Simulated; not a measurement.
# Phonons of Pt-Ti stack of (100) layers

The plan: relax Pt-Ti stack of (100) layers, check its phonons, and, if the lattice is stable, compute its Eliashberg function and ρ(T).

Method: DFT PBEsol, scalar-relativistic, plane waves, PAW; PAW set soft_1.

### 1. Starting point

The cell holds 2 atoms: 1 Pt and 1 Ti. Cell: a = 2.923 Å, b = 2.923 Å, c = 13.067 Å, α = 90.0°, β = 90.0°, γ = 90.0°. Vacuum lies along c.

Structure file:

```cif
data_structure
_symmetry_space_group_name_H-M 'P 1'
_symmetry_Int_Tables_number 1
_cell_length_a 2.9226
_cell_length_b 2.9226
_cell_length_c 13.0666
_cell_angle_alpha 90.000
_cell_angle_beta 90.000
_cell_angle_gamma 90.000
_cell_volume 111.61
loop_
_atom_site_label
_atom_site_type_symbol
_atom_site_fract_x
_atom_site_fract_y
_atom_site_fract_z
_atom_site_occupancy
Pt1 Pt 0.00000 0.00000 0.42092 1
Ti2 Ti 0.50000 0.50000 0.57908 1
```

### 2. Rough relaxation

Large forces or a large pressure at the start call for a first relaxation with loose thresholds.

File input.yaml:

```yaml
crystal:
  lattice:
    - [2.92265, 0.0, 0.0]
    - [0.0, 2.92265, 0.0]
    - [0.0, 0.0, 13.06663]
  atoms:
    - { symbol: Pt, position: [0.0, 0.0, 0.4209196] }
    - { symbol: Ti, position: [0.5, 0.5, 0.5790804] }
  periodic: [true, true, false]
kpoints:
  mp_grid: { grid: [6, 6, 1] }
hamiltonian:
  xc: pbesol
  pseudopotentials: { kind: paw, paw: { folder: soft_1 }, xc_functional: pbe }
scf:
  occupations: { method: gaussian, width: 0.1 }
output:
  forces: true
  stress: true
  eigenvalues: true
relax:
  adjacent_minimum: "off"
  f_tol: 0.05
  max_steps: 80
  cell: { stress_2d_tol: 0.02 }
```

Launch:

```
dft run input.yaml --threads 4 --pin off --max-ram 12288MiB --backend cpu --events-out ev --progress --plain --runs-dir out
```

Numbers of over 12 decimals in the logs are rounded to 6 here.

Log:

```text
Warning: crystal.periodic: the lattice vector that does not repeat stood 0.000° off the slab's normal, 13.067 Å along it as the deck builds it. The run solves the slab on a vector along the normal, 27.933 Å long, with every atom where it was (on the deck's vector they left 11.00 Å outside them, and the widest stretch free of ions among them is 2.07 Å). A fractional position that the run reports is one of the run's ce [...]
The last accepted step is kept in <dir> (removed where the run ends without a failure and the disk answers)
crystal.periodic: the lattice vector that does not repeat stood 0.000° off the slab's normal, 13.067 Å along it as the deck builds it. The run solves the slab on a vector along the normal, 27.933 Å long, with every atom where it was (on the deck's vector they left 11.00 Å outside them, and the widest stretch free of ions among them is 2.07 Å). A fractional position that the run reports is one of the run's cell, which [...]
Engine: dft, aarch64-unknown-linux-gnu
Pseudopotentials: kind: paw
Pseudopotential: Pt, paw, valence charge 18, recommended cutoff 420 eV (normal), soft_1/Pt.paw
Pseudopotential: Ti, paw, valence charge 12, recommended cutoff 420 eV (normal), soft_1/Ti.paw
Functional definition: PBEsol
  exchange = pbesol_x
  correlation = pbesol_c
Crystal: 2 atoms, lattice volume = 238.603 Å³
Basis set: ecut = 420 eV, 4593 PW (Γ), exchange–correlation on 40×40×384 points (8 copies of the dense FFT grid, shifted against one another)
Bands: 19, of which v1, the nominal top of the filled ones, is band 15 counted from 1 (14 counted from 0)
Symmetry: 8 space group operations
Space group: P4mm (ITA 99), of the structure as read, at distance tolerance 6.2e-5 Å
k-points: 10 of 36
Non-local potential: Pt, projectors of the file, l = 0: 3, l = 1: 2, l = 2: 2, l = 3: 1
Non-local potential: Ti, projectors of the file, l = 0: 3, l = 1: 2, l = 2: 3, l = 3: 1
PAW form: soft (Blöchl's): semilocal exchange-correlation on the pseudo side does not see the compensation charge
PAW frozen core: Pt, regenerated for the run's functional, and the local potential with it (the file was generated under x = pbe(κ = 0.804, μ = 0.219515), c = pbe(β = 0.066725))
PAW frozen core: Ti, regenerated for the run's functional, and the local potential with it (the file was generated under x = pbe(κ = 0.804, μ = 0.219515), c = pbe(β = 0.066725))
PAW one-centre angular grid: Pt, 590 points (default); XC on 64 Gauss nodes
PAW one-centre angular grid: Ti, 590 points (default); XC on 64 Gauss nodes
Initial density: superposition of atomic densities (neutral atoms: chi_scale 0, normalization atom)
Initial wavefunctions: pseudopotential atomic-orbital guess
Functional: x = pbesol(κ = 0.804, μ = 0.123457), c = pbesol(β = 0.046)
SCF iter   1: F=—  HF=-14859.078596 eV  |F-HF|=—  |Δ(HF+E_count)|=         —  Δρ=4.27e-2  dr2=1.61e1  ethr=3.10e-3  ⟨swp⟩=11.7  Hψ=1460  notcnv=0
preconditioner: auto → LDOS  [metal: Δε(μ)=0.067 eV  Ē_g=3.368 eV  σ=0.100 eV  W_gap=0.36  n_scr=16 (ndim 8)  ℏωp=9.0 eV  f_vac=0.758  D(μ)=4.88/eV (n_scr^D=16)  β→1.0]
SCF iter   2: F=—  HF=-14858.423192 eV  |F-HF|=—  |Δ(HF+E_count)|=   6.55e-1  Δρ=3.16e-2  dr2=5.85e0  ethr=3.10e-3  ⟨swp⟩=4.2  Hψ=599  notcnv=0  defer=3
SCF iter   3: F=—  HF=-14857.615325 eV  |F-HF|=—  |Δ(HF+E_count)|=   8.08e-1  Δρ=7.86e-3  dr2=2.66e-1  ethr=3.10e-3  ⟨swp⟩=3.1  Hψ=525  notcnv=0  defer=3
SCF iter   4: F=—  HF=-14857.594519 eV  |F-HF|=—  |Δ(HF+E_count)|=   2.08e-2  Δρ=3.82e-3  dr2=4.09e-2  ethr=8.87e-4  ⟨swp⟩=2.5  Hψ=372  notcnv=0  defer=2
SCF iter   5: F=—  HF=-14857.600235 eV  |F-HF|=—  |Δ(HF+E_count)|=   5.72e-3  Δρ=2.75e-3  dr2=1.81e-2  ethr=1.36e-4  ⟨swp⟩=3.0  Hψ=366  notcnv=0  defer=2
SCF iter   6: F=—  HF=-14857.604173 eV  |F-HF|=—  |Δ(HF+E_count)|=   3.94e-3  Δρ=1.23e-3  dr2=2.89e-3  ethr=6.05e-5  ⟨swp⟩=2.8  Hψ=318  notcnv=0  defer=2
SCF iter   7: F=—  HF=-14857.605321 eV  |F-HF|=—  |Δ(HF+E_count)|=   1.15e-3  Δρ=5.66e-4  dr2=1.09e-3  ethr=9.64e-6  ⟨swp⟩=3.5  Hψ=394  notcnv=0  defer=2
SCF iter   8: F=—  HF=-14857.605349 eV  |F-HF|=—  |Δ(HF+E_count)|=   2.81e-5  Δρ=1.75e-4  dr2=8.15e-5  ethr=3.63e-6  ⟨swp⟩=2.5  Hψ=260  notcnv=0  defer=2
SCF iter   9: F=—  HF=-14857.605388 eV  |F-HF|=—  |Δ(HF+E_count)|=   3.96e-5  Δρ=6.61e-5  dr2=8.27e-6  ethr=2.72e-7  ⟨swp⟩=2.7  Hψ=323  notcnv=0  defer=2
SCF iter  10: F=—  HF=-14857.605393 eV  |F-HF|=—  |Δ(HF+E_count)|=   4.26e-6  Δρ=2.82e-5  dr2=1.29e-6  ethr=2.76e-8  ⟨swp⟩=2.5  Hψ=305  notcnv=0  defer=2
SCF iter  11: F=—  HF=-14857.605393 eV  |F-HF|=—  |Δ(HF+E_count)|=   6.24e-7  Δρ=1.67e-5  dr2=7.78e-7  ethr=4.29e-9  ⟨swp⟩=2.9  Hψ=334  notcnv=0  defer=2
SCF iter  12: F=—  HF=-14857.605393 eV  |F-HF|=—  |Δ(HF+E_count)|=   2.01e-7  Δρ=9.21e-6  dr2=1.18e-7  ethr=2.59e-9  ⟨swp⟩=2.0  Hψ=250  notcnv=0  defer=2
SCF iter  13: F=-14857.605394 eV  HF=-14857.605394 eV  |F-HF|=6.04e-8  |Δ(HF+E_count)|=   1.94e-7  Δρ=3.18e-6  dr2=2.11e-8  ethr=3.33e-10  ⟨swp⟩=10.0  Hψ=990  notcnv=0
SCF 1 converged in 13 iterations: F = -14857.605394 eV  dr2 = 2.11e-8
  greatest PAW one-centre occupation: 1.000 electrons in one spin orbital (limit 2), on the Pt atom at site 0 (counted from 0), in its partial waves of l = 0
relax step   1: F+E_penalty+E_count = -14857.60539370 eV  Δ(F+E_penalty+E_count) = +0.000e0 eV  max|allowed force component| = 2.289e0 eV/Å  Δτ_max = 0.0000 Å  P = -12.745 N/m  Ω = 238.603 Å³  fix = [c, alpha, beta]  reactions: c +0.000 N/m  (13 SCF iters, dr2 threshold 1.00e-7 eV, accepted)
Crystal: 2 atoms, lattice volume = 230.140 Å³
Basis set: ecut = 420 eV, 4481 PW (Γ), exchange–correlation on 40×40×384 points (8 copies of the dense FFT grid, shifted against one another)
Initial density: handed on by an earlier stage of this run
Initial wavefunctions: those handed on with the density
SCF iter   1: F=—  HF=-14858.489738 eV  |F-HF|=—  |Δ(HF+E_count)|=         —  Δρ=2.10e-2  dr2=3.08e0  ethr=3.10e-3  ⟨swp⟩=9.7  Hψ=1180  notcnv=0
preconditioner: auto → LDOS  [metal: Δε(μ)=0.037 eV  Ē_g=4.100 eV  σ=0.100 eV  W_gap=0.20  n_scr=16 (ndim 8)  ℏωp=9.2 eV  f_vac=0.784  D(μ)=4.03/eV (n_scr^D=14)  β→1.0]
SCF iter   2: F=—  HF=-14858.350488 eV  |F-HF|=—  |Δ(HF+E_count)|=   1.39e-1  Δρ=8.81e-3  dr2=2.92e-1  ethr=3.10e-3  ⟨swp⟩=2.3  Hψ=410  notcnv=0
SCF iter   3: F=—  HF=-14858.322224 eV  |F-HF|=—  |Δ(HF+E_count)|=   2.83e-2  Δρ=5.13e-3  dr2=2.12e-1  ethr=9.75e-4  ⟨swp⟩=3.2  Hψ=410  notcnv=0
SCF iter   4: F=—  HF=-14858.312759 eV  |F-HF|=—  |Δ(HF+E_count)|=   9.46e-3  Δρ=2.51e-3  dr2=3.68e-2  ethr=7.06e-4  ⟨swp⟩=1.7  Hψ=290  notcnv=0
[...]
SCF iter  10: F=-14858.543272 eV  HF=-14858.543272 eV  |F-HF|=2.19e-7  |Δ(HF+E_count)|=   7.37e-7  Δρ=6.52e-6  dr2=8.82e-8  ethr=6.67e-10  ⟨swp⟩=12.9  Hψ=1123  notcnv=0
SCF 3 converged in 10 iterations: F = -14858.543272 eV  dr2 = 8.82e-8
relax step   3: F+E_penalty+E_count = -14858.54327208 eV  Δ(F+E_penalty+E_count) = -2.317e-1 eV  max|allowed force component| = 3.660e-1 eV/Å  Δτ_max = 0.0496 Å  P = -1.385 N/m  Ω = 207.863 Å³  energy of the carried Pulay correction = +9.053e-4 eV  fix = [c, alpha, beta]  reactions: c -0.000 N/m  (10 SCF iters, dr2 threshold 2.00e-7 eV, accepted)
[...]
relax step   4: F+E_penalty+E_count = -14858.47938459 eV  Δ(F+E_penalty+E_count) = +6.389e-2 eV  max|allowed force component| = 6.248e-1 eV/Å  Δτ_max = 0.0933 Å  P = +3.307 N/m  Ω = 191.891 Å³  energy of the carried Pulay correction = +1.427e-3 eV  fix = [c, alpha, beta]  (8 SCF iters, dr2 threshold 2.00e-7 eV, rejected (line search))
[...]
relax step   5: F+E_penalty+E_count = -14858.56335916 eV  Δ(F+E_penalty+E_count) = -2.009e-2 eV  max|allowed force component| = 9.334e-2 eV/Å  Δτ_max = 0.0330 Å  P = -0.333 N/m  Ω = 202.669 Å³  energy of the carried Pulay correction = +1.071e-3 eV  fix = [c, alpha, beta]  reactions: c +0.000 N/m  (15 SCF iters, accepted)
[...]
relax step   6: F+E_penalty+E_count = -14858.56378466 eV  Δ(F+E_penalty+E_count) = -4.255e-4 eV  max|allowed force component| = 1.810e-2 eV/Å  Δτ_max = 0.0033 Å  P = -0.148 N/m  Ω = 202.562 Å³  energy of the carried Pulay correction = +1.074e-3 eV  fix = [c, alpha, beta]  reactions: c +0.000 N/m  (6 SCF iters, dr2 threshold 2.00e-7 eV, accepted)
[...]
relax step   7: F+E_penalty+E_count = -14858.56384188 eV  Δ(F+E_penalty+E_count) = -5.722e-5 eV  max|allowed force component| = 5.471e-4 eV/Å  Δτ_max = 0.0001 Å  P = +0.024 N/m  Ω = 202.242 Å³  energy of the carried Pulay correction = +1.084e-3 eV  fix = [c, alpha, beta]  reactions: c +0.000 N/m  (6 SCF iters, dr2 threshold 3.76e-8 eV, accepted)
[...]
relax step   8: F+E_penalty+E_count = -14858.56384175 eV  Δ(F+E_penalty+E_count) = +1.237e-7 eV  max|allowed force component| = 7.024e-5 eV/Å  Δτ_max = 0.0001 Å  P = +0.001 N/m  Ω = 202.298 Å³  energy of the carried Pulay correction = +1.083e-3 eV  fix = [c, alpha, beta]  reactions: c +0.000 N/m  (6 SCF iters, dr2 threshold 1.03e-9 eV, accepted)
Basis set: ecut = 420 eV, 4001 PW (Γ), exchange–correlation on 36×36×384 points (8 copies of the dense FFT grid, shifted against one another)
Initial wavefunctions: pseudopotential atomic-orbital guess (no wavefunctions were taken with the density)
iter 1 solved again at ethr=2.78e-7 eV; its pass at ethr=3.10e-3 eV (dr2=8.33e-5 eV) is discarded
SCF iter   1: F=—  HF=-14858.561882 eV  |F-HF|=—  |Δ(HF+E_count)|=         —  Δρ=1.30e-4  dr2=5.37e-6  ethr=2.78e-7  ⟨swp⟩=6.0  Hψ=2327  notcnv=0
preconditioner: auto → LDOS  [metal: Δε(μ)=0.070 eV  Ē_g=4.700 eV  σ=0.100 eV  W_gap=0.38  n_scr=16 (ndim 8)  ℏωp=9.8 eV  f_vac=0.775  D(μ)=4.07/eV (n_scr^D=16)  β→1.0]
SCF iter   2: F=—  HF=-14858.561932 eV  |F-HF|=—  |Δ(HF+E_count)|=   4.94e-5  Δρ=3.31e-5  dr2=4.37e-6  ethr=1.79e-8  ⟨swp⟩=3.0  Hψ=417  notcnv=0
SCF iter   3: F=—  HF=-14858.561923 eV  |F-HF|=—  |Δ(HF+E_count)|=   8.36e-6  Δρ=1.37e-5  dr2=7.01e-7  ethr=1.46e-8  ⟨swp⟩=3.7  Hψ=419  notcnv=0
SCF iter   4: F=—  HF=-14858.561926 eV  |F-HF|=—  |Δ(HF+E_count)|=   2.39e-6  Δρ=7.55e-6  dr2=4.02e-7  ethr=2.34e-9  ⟨swp⟩=3.8  Hψ=432  notcnv=0
SCF iter   5: F=—  HF=-14858.561926 eV  |F-HF|=—  |Δ(HF+E_count)|=   1.18e-7  Δρ=2.76e-6  dr2=2.60e-8  ethr=1.34e-9  ⟨swp⟩=2.4  Hψ=278  notcnv=0
SCF iter   6: F=—  HF=-14858.561926 eV  |F-HF|=—  |Δ(HF+E_count)|=   4.00e-8  Δρ=8.47e-7  dr2=6.94e-10  ethr=8.68e-11  ⟨swp⟩=3.6  Hψ=428  notcnv=0
SCF iter   7: F=—  HF=-14858.561926 eV  |F-HF|=—  |Δ(HF+E_count)|=   2.32e-8  Δρ=3.59e-7  dr2=5.37e-10  ethr=2.31e-12  ⟨swp⟩=3.6  Hψ=428  notcnv=0
SCF iter   8: F=—  HF=-14858.561926 eV  |F-HF|=—  |Δ(HF+E_count)|=   3.63e-9  Δρ=2.09e-7  dr2=6.29e-11  ethr=1.79e-12  ⟨swp⟩=2.7  Hψ=306  notcnv=0
SCF iter   9: F=—  HF=-14858.561926 eV  |F-HF|=—  |Δ(HF+E_count)|=   4.87e-9  Δρ=9.69e-8  dr2=1.50e-11  ethr=1.00e-12  ⟨swp⟩=2.1  Hψ=277  notcnv=0
SCF iter  10: F=-14858.561926 eV  HF=-14858.561926 eV  |F-HF|=1.89e-10  |Δ(HF+E_count)|=  9.62e-10  Δρ=3.04e-8  dr2=1.46e-12  ethr=1.00e-12  ⟨swp⟩=11.9  Hψ=1553  notcnv=0
SCF 9 converged in 10 iterations: F = -14858.561926 eV  dr2 = 1.46e-12
relax step   9: F+E_penalty+E_count = -14858.56192595 eV  Δ(F+E_penalty+E_count) = +1.916e-3 eV  max|allowed force component| = 1.556e-3 eV/Å  Δτ_max = 0.0000 Å  P = +0.016 N/m  Ω = 202.298 Å³  fix = [c, alpha, beta]  reactions: c +0.000 N/m  stress off target by 1.57e-2 N/m on what of the cell is left free  SCF on the basis re-selected at this cell (its energy is not comparable with the rows above)  (10 SCF iters)
basis re-selected at this cell: Δ(F+E_penalty+E_count) = +1.916e-3 eV, ΔP = +0.015 N/m vs the last step (what re-selecting the basis moved, of the pressure what is left beyond the Pulay correction that the steps carried, after the strain that the cell walked since its last selection, with what the two solves' SCF thresholds leave and, on support functions, any second-order correction that the steps lacked; it is no measure of the basis error at this ecutwfc). The dense FFT grid was sized anew with the basis: this SCF ran on 18×18×192 points, the steps before it on 20×20×192, so part of this shift can come from that change (see relax.cell in the input reference). [rest of the remark cut]
SCF converged after 10 iterations
Free energy (F): -14858.561926 eV
Harris-Foulkes:  -14858.561926 eV  (|F-HF|=1.89e-10)
Internal energy: -14858.541582 eV  (E = F + TS)
E sigma→0 (E₀):  -14858.551754 eV
Entropy (-TS):   -0.020344 eV (-10.172 meV/atom)
Fermi energy:    -4.583885 eV
--- Per-component energies (eV) ---
  E_band       = -1004.460905
  E_kinetic    = 880.234673
  E_local      = -68068.809409  (includes V_loc(G=0)·N_el)
  E_nonlocal   = 270.216219
  E_hartree    = 33412.727386
  E_xc         = -345.700695
  E_vxc        = -415.079357  (∫ρ·V_xc dr)
  E_paw        = -10364.509512  (= ΣΔE_a)
  E_vpaw       = -496.478816  (= ΣTr[D̂ρ^β])
  E_aug_tail   = 0.001024  (compensation charges beyond the density's cutoff)
  E_ewald      = 29356.872316
  E_core_change = 0.426416  (= ΣΔE_core)
  E_smearing   = -0.020344  (= −TS)
  E_closure    = 0.000000  (closes the sum)
  Σ components = -14858.561926   (vs F -14858.561926, Δ=0.00e0)
--- Forces (eV/Å), atoms counted from 1 ---
  atom   1  Pt     0.00000000    -0.00000000    -0.00155600
  atom   2  Ti    -0.00000000     0.00000000     0.00155565
  max |Σ_I F_I| component: 3.56e-7 eV/Å
--- 2D stress c σ (N/m, compression-positive) ---
        0.015680       0.000000       0.000000
        0.000000       0.015680       0.000000
        0.000000       0.000000       0.000000
  P = ½ c Tr σ = 0.0157 N/m
--- Band table (eV; the first three rows and the last of 10) ---
  k-point 0: bands = [... 11 lower, -6.4597, -6.4597, -6.2421, -5.6162, -5.0522, -4.5327, -2.8525, -1.9673]
  k-point 1: bands = [... 11 lower, -7.5597, -6.4070, -5.6467, -5.5709, -5.1611, -4.3472, -3.3460, -1.8763]
  k-point 2: bands = [... 11 lower, -7.2646, -6.6827, -6.2550, -5.2898, -4.7874, -3.3967, -2.6787, -2.2138]
  k-point 9: bands = [... 11 lower, -8.5583, -4.5579, -3.9301, -3.9301, -3.5111, -2.1131, -0.1290, 0.4719]
--- Relaxed structure (8 steps of the walk, 7 accepted, 1 SCFs on fresh bases) ---
  F+E_penalty+E_count = -14858.56192595 eV   max|allowed force component| = 1.556e-3 eV/Å   (the final SCF, on the basis selected at the relaxed cell)
  cell:  # Å, volume = 202.2981 Å³
    - [2.691133, 0, 0]
    - [0, 2.691133, 0.0]
    - [0, 0.0, 27.933257]
  atoms:
    - { symbol: Pt, position: [0, 0, 0.200969] }
    - { symbol: Ti, position: [0.5, 0.5, 0.266811] }
```

It took 13 s on 4 threads of Arm Neoverse V2, shared host; peak memory 0.49 GiB.

Relaxation path:

```csv
step,energy less that of the first step (eV),largest force component (eV/Å),volume (Å³)
1,0.0000,2.2890,238.60
2,-0.7062,0.0563,230.14
3,-0.9379,0.3660,207.86
4,-0.8740,0.6248,191.89
5,-0.9580,0.0933,202.67
6,-0.9584,0.0181,202.56
7,-0.9584,0.0005,202.24
8,-0.9584,0.0001,202.30
9*,-0.9565,0.0016,202.30
```

Relaxation steps marked * repeat the geometry before them on a plane-wave basis chosen anew for their cell, so energy and pressure can jump there. Relaxation step 4 was tried and not accepted.

The run keeps the 8 symmetry operations that it works with, so distortions that break them were not tested.

```csv
cell as run,before,after,change
a (Å),2.923,2.691,-7.9 %
b (Å),2.923,2.691,-7.9 %
```

The atoms that moved most (Å, along periodic axes as changes of fractional coordinates times the final cell, across vacuum about the mean position):

```csv
atom,dx,dy,dz,length
Pt1,0.000,0.000,0.114,0.114
Ti2,0.000,0.000,-0.114,0.114
```

The relaxed structure:

```cif
data_structure
_symmetry_space_group_name_H-M 'P 1'
_symmetry_Int_Tables_number 1
_cell_length_a 2.6911
_cell_length_b 2.6911
_cell_length_c 27.9333
_cell_angle_alpha 90.000
_cell_angle_beta 90.000
_cell_angle_gamma 90.000
_cell_volume 202.30
loop_
_atom_site_label
_atom_site_type_symbol
_atom_site_fract_x
_atom_site_fract_y
_atom_site_fract_z
_atom_site_occupancy
Pt1 Pt 0.00000 0.00000 0.20097 1
Ti2 Ti 0.50000 0.50000 0.26681 1
```

Numbers from this step:

```yaml
metallic_on_mesh: yes
gap_on_the_k_mesh: 0 eV
```

The relaxation ends with a largest force component of 0.0016 eV/Å.

### 3. Relaxing cell and atoms

The structure is brought to rest under this functional.

input.yaml, the sections that differ from step 2:

```yaml
crystal:
  lattice:
    - [2.6911325347, 0.0, 0.0]
    - [0.0, 2.6911325347, 0.0]
    - [0.0, 0.0, 27.9332573082]
  atoms:
    - { symbol: Pt, position: [0.0, 0.0, 0.2009692438] }
    - { symbol: Ti, position: [0.5, 0.5, 0.2668111463] }
  periodic: [true, true, false]
kpoints:
  mp_grid: { grid: [12, 12, 1] }
relax:
  adjacent_minimum: "off"
  f_tol: 0.005
  max_steps: 80
  cell: { stress_2d_tol: 0.02 }
# hamiltonian, scf, output: as in step 2
```

Log:

```text
[the first part of the log is left out]
  E_xc         = -345.474213
  E_vxc        = -414.774455  (∫ρ·V_xc dr)
  E_paw        = -10364.405640  (= ΣΔE_a)
  E_vpaw       = -496.326822  (= ΣTr[D̂ρ^β])
  E_aug_tail   = 0.001057  (compensation charges beyond the density's cutoff)
  E_ewald      = 28301.011823
  E_core_change = 0.426416  (= ΣΔE_core)
  E_smearing   = -0.023220  (= −TS)
  E_closure    = 0.000000  (closes the sum)
  Σ components = -14858.461387   (vs F -14858.461387, Δ=0.00e0)
--- Forces (eV/Å), atoms counted from 1 ---
[...]
--- 2D stress c σ (N/m, compression-positive) ---
       -0.006724      -0.000000       0.000000
       -0.000000      -0.006724       0.000000
        0.000000       0.000000      -0.000000
  P = ½ c Tr σ = -0.0067 N/m
--- Band table (eV; the first three rows and the last of 28) ---
[...]
--- Relaxed structure (7 steps of the walk, 6 accepted, 1 SCFs on fresh bases) ---
[...]
cell:  # Å, volume = 210.8638 Å³
    - [2.747516, 0, 0]
    - [0, 2.747516, 0]
    - [0, 0, 27.9332573082]
  atoms:
    - { symbol: Pt, position: [3.547963101013415e-18, 0, 0.202729] }
    - { symbol: Ti, position: [0.5, 0.5, 0.265052] }
```

Elapsed: 32 s, on 4 threads; peak memory 0.54 GiB.

The steps of the relaxation:

```csv
step,energy less that of the first step (eV),largest force component (eV/Å),volume (Å³)
1,0.0000,0.0581,202.30
2,-0.0057,0.1537,204.92
3,0.2470,1.6498,223.34
4,-0.0127,0.0140,214.66
5,-0.0164,0.0840,209.29
6,-0.0175,0.0150,210.99
7,-0.0175,0.0001,210.86
8,-0.0179,0.0003,210.86
```

The log counts 1 steps on a newly chosen plane-wave basis, not all of them marked here; energy and pressure can jump at such steps. Relaxation step 3 was tried and not accepted.

```csv
cell as run,before,after,change
a (Å),2.691,2.748,+2.1 %
b (Å),2.691,2.748,+2.1 %
```

The atoms that moved most (Å, along periodic axes as changes of fractional coordinates times the final cell, across vacuum about the mean position):

```csv
atom,dx,dy,dz,length
Pt1,0.000,0.000,0.049,0.049
Ti2,0.000,0.000,-0.049,0.049
```

Final coordinates:

```xyz
2
Lattice="2.7475 0.0000 0.0000 0.0000 2.7475 0.0000 0.0000 0.0000 27.9333" Properties=species:S:1:pos:R:3
Pt    0.0000    0.0000    5.6629
Ti    1.3738    1.3738    7.4038
```

The relaxation ends with a largest force component of 3.4e-4 eV/Å.

(Continued in part 2 of 3.)

[Logs are printed without paths, hosts, clocks, repeated set-up lines and the standing remarks that a program may print on its own settings, such as how far it seeks lower states.]

[Hosts, paths, dates, database ids (printed as entryN), source tags and the programs' standing remarks are cut or masked in the printed files.]
